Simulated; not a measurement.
```
CeMo: relaxing a made-up structure
1.0
     1.68456    0.97258    4.35132
    -1.68456    0.97258    4.35132
     0.00000   -1.94516    4.35132
Ce Mo
1 1
Direct
  0.00000 0.00000 0.00000
  0.50000 0.50000 0.50000
# method: DFT, PBE, plane-wave PAW, default files, scalar-relativistic, ferromagnetic start, cell and ions relaxed at zero pressure
# program: unnamed code
# settings: cutoff 420 eV, 9×9×9 k-mesh, Fermi-Dirac occupations, smearing width 0.05 eV, collinear spin, starting moments 1 1 μB
# cost: 1 run, 48 s in all on 4 threads of Intel Xeon Platinum 8259CL at 2.50GHz (Skylake/Cascade Lake), shared host (the runs of this entry)
# notes: In doubt: warnings of the run leave room for a lower electronic state, so energies may not be the lowest and differences between runs may mislead; a part-filled 4f shell, where there is one, can sit in one of many states, so energies may not be the lowest and differences between runs may mislead; derivatives with an open 4f shell can jump between states, which bears on forces and vibrations. The program’s warnings: earlier solves read negative, negative dielectric reading and seeded moment not kept. The f shell may be open and has no Hubbard U, so its place in energy and the volume are uncertain. [rest of the remark cut]
# space group, relaxed: R-3m
# conventional cell: a = 3.369, b = 3.369, c = 13.054 Å; α = 90.0°, β = 90.0°, γ = 120.0°
# volume per atom: 21.39 Å³ (guess 26.53)
# total moment: 0.00 μB in the cell of 2 atoms
```

[Logs are printed without paths, hosts, clocks, repeated set-up lines and the standing remarks that a program may print on its own settings, such as how far it seeks lower states.]

[Hosts, paths, dates, database ids (printed as entryN), source tags and the programs' standing remarks are cut or masked in the printed files.]
